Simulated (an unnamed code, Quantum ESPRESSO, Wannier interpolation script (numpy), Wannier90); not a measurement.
# free-standing square Rh monolayer, spacing 2.904 A: Hall conductivities by two programs, part 2 of 2

Aim: run one cell of free-standing square Rh monolayer, spacing 2.904 A through two programs and see how far the Hall conductivities agree.

unnamed code, and Quantum ESPRESSO with Wannier90; PBE, plane waves, spinors with spin–orbit coupling; Wannier interpolation.

So far, Hall conductivity along the spin axis (e²/h): step 4 (Berry-phase sums) 1.00.

## 8. Wannier90

Level of this step: PBE plane-wave DFT on spinors with spin-orbit coupling, PseudoDojo norm-conserving fully relativistic potentials; Wannier functions (Wannier90).

The subspace is chosen for smoothness across the zone with the frozen states kept; with no localisation steps the functions are the projections of the trial orbitals on that subspace.

The input, w.win:

```
num_wann = 18
num_bands = 81
exclude_bands = 1-8
dis_win_max = 25.41
dis_froz_max = 0.95
dis_num_iter = 40
dis_conv_tol = 1e-7
dis_mix_ratio = 0.8
num_iter = 0
conv_tol = 1e-6
conv_window = 4
num_print_cycles = 50
guiding_centres = true
spinors = true
spn_formatted = true
write_u_matrices = true
begin projections
f=0.000000,0.000000,0.500000:s;p;d
end projections
begin unit_cell_cart
ang
 2.90400000 0.00000000 0.00000000
 0.00000000 2.90400000 0.00000000
 0.00000000 0.00000000 14.00000000
end unit_cell_cart
begin atoms_frac
Rh 0.00000000 0.00000000 0.50000000
end atoms_frac
mp_grid = 5 5 1
begin kpoints
 0.0000000000 0.0000000000 0.0000000000
 0.0000000000 0.2000000000 0.0000000000
 0.0000000000 0.4000000000 0.0000000000
 ... (the rest of the uniform mesh)
end kpoints
```

The run is started by

```bash
$ OMP_NUM_THREADS=1 mpirun -n 2 wannier90.x w > wannier90.out
```

Output:

```text
[excerpt: banners, tables of k-points and intermediate centres left out]
                                    SYSTEM
                                    ------
                              Lattice Vectors (Ang)
                    a_1     2.904000   0.000000   0.000000
                    a_2     0.000000   2.904000   0.000000
                    a_3     0.000000   0.000000  14.000000
                   Unit Cell Volume:     118.06502  (Ang^3)
                        Reciprocal-Space Vectors (Ang^-1)
                    b_1     2.163631   0.000000   0.000000
[...]
 All done: wannier90 exiting
```

Wannier90's subspace iteration was stopped at its cap, which is common practice; the check of the interpolation is the first test of the model.

Read from the output:

```
gauge-invariant spread : 17.41 Å²
diagonal spread        : 4.29e-4 Å²
off-diagonal spread    : 10.99 Å²
total spread           : 28.40 Å²
```

Interpolated by postw90 (geninterp) along a path through the zone, the model misses the run's bands near the Fermi energy by 6.8 meV r.m.s. (32 meV at most).

## 9. Sums over the zone

The same sums are made on Wannier90's model.

A script takes Wannier90's subspace and gauge as they are, with no iterations of its own, and reads the exact spin matrices. Pairs of states closer than 0.02 eV are damped in the spin and orbital sums (the key broadening serves the optics alone). Meshes are rounded to multiples of the Wannier mesh, and the results are averaged over the point group, which imposes its zeros and equalities. The key l_leaves_out drops the listed p shells from the orbital operator. The cell holds 14.0 Å along the normal, vacuum included. Logs give S/cm of that cell; tables and results give the sheet's conductance, and components with a current or field along the normal have no meaning. The axis is that of the majority spin, which the programs print as a positive magnetization.

The input, berry.in:

```
seed = w
model = wannier90
reduce_mesh = true
fermi_energy = -2.05118
temperature = 300
threads = 2
electrons = 9
moments = 0.000 0.000 1.539
meshes = 55 55 1  120 120 1  180 180 1
outer_window = -5.77 25.41
frozen_window = -5.77 0.95
l_leaves_out = 2  # p shells of the metals
broadening = 0.05
plane = -0.5 -0.5 -0.0  1 0 0  0 1 0
plane_points = 61
node_window = 0.2
node_mesh = 14
```

The run is started by

```bash
$ python berry.py berry.in
```

Output:

```text
Wannier interpolation of Berry-phase quantities

 bands 81, functions 18, k-points 25 (5 5 1), neighbours 6
 states in the outer window: 74 to 80; frozen: 10 to 14
 subspace: Omega_I = 17.4114 A^2 [...]; least singular value of the projections 1.93e-01; [...]; share on the trial orbitals 0.9887
 total spread 28.3978 A^2
   n      centre (A)                     spread (A^2)
   1    0.0000    0.0000    7.0000     2.2431
   2    0.0000    0.0000    7.0000     2.2902
   3    0.0000    0.0000    7.0000     2.5726
   4    0.0000    0.0000    7.0000     2.6740
   5    0.0000    0.0000    7.0000     2.5732
   6    0.0000    0.0000    7.0000     2.6294
[...]
sums are averaged over 16 operations of the point group (8 with time reversal)
 Fermi level of the model for 9 electrons at 300 K: -2.0266 eV (+25 meV from the typed one)
 model ready after 1 s

 anomalous Hall conductivity at the Fermi level (S/cm)
   mesh            T = 0: yz          zx          xy    |  T: yz          zx          xy       seconds   points summed
   55   55    1          0.0         0.0       305.2  |         0.0         0.0       282.8       0.8      3025
  120  120    1          0.0         0.0       310.7  |         0.0         0.0       275.6       0.6      2275
  180  180    1          0.0         0.0       313.6  |         0.0         0.0       275.8       1.1      4750
 mesh 55 55 1: spin Hall z:xy x:yz y:zx     124.6      -0.2       1.6; orbital     503.5    -219.9    -142.8; Nernst   0.000   0.000   1.527
 mesh 120 120 1: spin Hall z:xy x:yz y:zx     121.2      -0.2       1.6; orbital     503.0    -219.9    -143.0; Nernst   0.000   0.000   1.681
 mesh 180 180 1: spin Hall z:xy x:yz y:zx     121.5      -0.2       1.6; orbital     503.5    -219.9    -142.8; Nernst   0.000   0.000   1.669
 largest part removed by the averaging on the shifted mesh 55 55 1 (noise of model and mesh): ahc 0, shc 0, ohc 1

 at the Fermi level, T = 300 K: states below 9.000, density of states 2.640 /eV a cell
 anomalous Nernst conductivity yz zx xy (A/(m K)):     0.000     0.000     1.669
 plasma energies xx yy zz (eV):    3.248    3.248    0.000
 spin moment of the model (muB):    0.000    0.000    1.569
 orbital moment about the atoms (muB):   0.0000   0.0000   0.2713
 spin Hall conductivity ((hbar/e) S/cm); rows current, columns field
   x         0.0        0.0        0.0
             0.0        0.0       -0.2
             0.0       -1.6        0.0
   y         0.0        0.0        0.2
             0.0        0.0        0.0
             1.6        0.0        0.0
   z         0.0      121.5        0.0
          -121.5        0.0        0.0
             0.0        0.0        0.0
 orbital (atom-centred) Hall conductivity ((hbar/e) S/cm); rows current, columns field
   x         0.0        0.0        0.0
             0.0        0.0     -219.9
             0.0      142.8        0.0
   y         0.0        0.0      219.9
             0.0        0.0        0.0
          -142.8        0.0        0.0
   z         0.0      503.5        0.0
          -503.5        0.0        0.0
             0.0        0.0        0.0
[...]
curvature map on 61 x 61 points: largest |Omega| x y z (A^2)        0.0        0.0      719.9

 touching points of neighbouring bands within 0.2 eV: 10 found (0 s; the search isn't exhaustive)
    k (fractional)              lower band  E-EF (eV)  Chern number
  -0.4857   0.1552   0.0000        9       0.172 line or unresolved
   0.1552  -0.4857   0.0000        9       0.172 line or unresolved
  -0.2064   0.3120   0.0000        9      -0.124 line or unresolved
   0.3120  -0.2064   0.0000        9      -0.124 line or unresolved
   0.1724   0.2788   0.0000        9      -0.175 line or unresolved
   0.2788   0.1724   0.0000        9      -0.175 line or unresolved
  -0.2625  -0.1966   0.0000        9      -0.199 line or unresolved
  -0.1965  -0.2625   0.0000        9      -0.199 line or unresolved
   0.0333  -0.3491   0.0000        9       0.084 line or unresolved
  -0.3491   0.0333   0.0000        9       0.084 line or unresolved

 done after 4 s
```

Run time: 4.3 s. Hardware: 2 threads; peak memory 0.13 GiB; 7 s of CPU time.

Counting electrons on the dense mesh moves the Fermi energy by +25 meV from the typed one; the mesh and smearing of the self-consistent run and the miss of the model all enter. All sums of the script use the moved value.

The model follows the run's bands within 1.5 eV of the Fermi energy to 6.8 meV r.m.s. and 32 meV at worst, inside the 50 and 400 meV that were set as limits.

On the meshes from coarse to fine the Hall conductance at 300 K reads 1.022, 0.996 and 0.997 e²/h. The last step changes it by under 1 %, so at the Fermi energy the sum has settled for this model.

On the meshes from coarse to fine the spin Hall component z:xy at 300 K reads 0.450, 0.438 and 0.439 (hbar/e) e²/h. The last step changes it by under 1 %, so at the Fermi energy the sum has settled for this model.

## 10. Side by side

Potentials: norm-conserving in the unnamed code, norm-conserving in Quantum ESPRESSO (the same PseudoDojo files). Cutoffs 960 and 1224.5 eV, self-consistent meshes 7×7×1 and 7×7×1, smearing 0.05 and 0.05 eV.

| quantity | unnamed code | Quantum ESPRESSO |
| --- | --- | --- |
| Hall conductivity, xy (e²/h) | 1.005 | 0.997 |
| Nernst conductivity, xy (nA/K) | 2.366 | 2.337 |
| spin Hall conductivity ((hbar/e) e²/h) | 0.406 | 0.439 |
| miss along the path near the Fermi energy, r.m.s. (eV) | 0.007450 | 0.0068 |

The runs together. Anomalous Hall conductivity against shift of the Fermi energy, zero at the neutral filling:

| shift of the Fermi energy (eV) | unnamed code (e²/h) | Quantum ESPRESSO (e²/h) |
| --- | --- | --- |
| -1.50 | -0.069 | -0.051 |
| -1.40 | -1.14 | -1.11 |
| -1.35 | -1.50 | -1.46 |
| -1.25 | -2.12 | -2.05 |
| -1.20 | -2.06 | -2.04 |
| -1.10 | -2.43 | -2.40 |
| -1.00 | -3.76 | -3.73 |
| -0.95 | -3.83 | -3.75 |
| -0.85 | -2.92 | -2.80 |
| -0.75 | -2.40 | -2.35 |
| -0.70 | -1.4 | -1.37 |
| -0.60 | -0.619 | -0.565 |
| -0.55 | -0.704 | -0.656 |
| -0.45 | -0.521 | -0.524 |
| -0.35 | 0.198 | 0.215 |
| -0.30 | 0.41 | 0.419 |
| -0.20 | 0.88 | 0.886 |
| -0.10 | 1.32 | 1.32 |
| -0.05 | 1.33 | 1.33 |
| 0.00 | 1.00 | 0.997 |
| 0.05 | 0.518 | 0.527 |
| 0.10 | 0.494 | 0.523 |
| 0.20 | 1.75 | 1.76 |
| 0.30 | 1.40 | 1.38 |
| 0.35 | 1.08 | 1.08 |
| 0.45 | 0.643 | 0.647 |
| 0.55 | 0.39 | 0.399 |
| 0.60 | 0.232 | 0.237 |
| 0.70 | 0.118 | 0.12 |
| 0.75 | 0.102 | 0.103 |
| 0.85 | 0.083 | 0.083 |
| 0.95 | 0.072 | 0.072 |
| 1.00 | 0.068 | 0.068 |
| 1.10 | 0.06 | 0.06 |
| 1.20 | 0.055 | 0.055 |
| 1.25 | 0.052 | 0.052 |
| 1.35 | 0.048 | 0.048 |
| 1.40 | 0.047 | 0.047 |
| 1.50 | 0.044 | 0.044 |

## 11. A check by hand

The log gives 275.8 S/cm for a cell 14.00 Å high. A sheet's conductance is that value times the height: 275.8 S/cm × 14.00×10⁻⁸ cm = 3.861×10⁻⁵ S. One quantum is e²/h = 3.874×10⁻⁵ S, so the sheet carries 0.997 e²/h, whatever the vacuum. The Fermi energy cuts bands here, so a value near a whole number is no sign of quantisation.

## 12. What came out

```yaml
hall_conductivity_xy_dft: 1.005 e²/h
hall_conductivity_xy_quantum_espresso: 0.997 e²/h
spin_hall_conductivity_dft: 0.406 (hbar/e) e²/h
spin_hall_conductivity_quantum_espresso: 0.439 (hbar/e) e²/h
```

What this shows: The Hall conductivities, 1.00 and 0.997, differ by 0.80 % of the larger. The spin Hall conductivities, 0.406 and 0.439, differ by 7.5 % of the larger. A shift of the Fermi energy by ±0.1 eV moves the largest component of the unnamed-code model between 0.494 and 1.33 e²/h, so doping, disorder or another functional can change it much. Leaving out the off-diagonal position elements (the tight-binding limit) moves the Hall vector by 0.99 %. Over the scan the two curves (xy) lie furthest apart at a shift of -0.90 eV (-3.26 against -3.14), which is 3.2 % of the larger curve's peak. Both models are summed by one script on like meshes, so this tests the states and the Wannier functions, not the sum. The spin operators differ too: projected for the unnamed code, exact for Quantum ESPRESSO. The self-consistent runs give net moments of 1.66 and 1.66 μB a cell. In the results only the spin Hall component with the spin along the moments is given; where spin–orbit splittings are small, it also hangs on the damping of close pairs (0.02 eV here). Only the intrinsic part is computed; wherever there are carriers, scattering adds side-jump and skew parts of either sign. The typed magnetic state was kept; it was not shown to be the lowest, and a real sample may order otherwise. The atoms were not relaxed.

[Logs and program files are shortened in this print: banners, set-up blocks, solver, clock and traceback lines can be left out without a mark of their own.]

[Logs are printed without paths, hosts, clocks, repeated set-up lines and the standing remarks that a program may print on its own settings, such as how far it seeks lower states.]

[Hosts, paths, dates, database ids (printed as entryN), source tags and the programs' standing remarks are cut or masked in the printed files.]

[Where a cell is said to come from a database of computed structures, the database is the Materials Project.]

[Lattice constants of own cells that a recipe calls measured were typed without a cited source.]

[This study's Quantum ESPRESSO runs used version 7.5.]
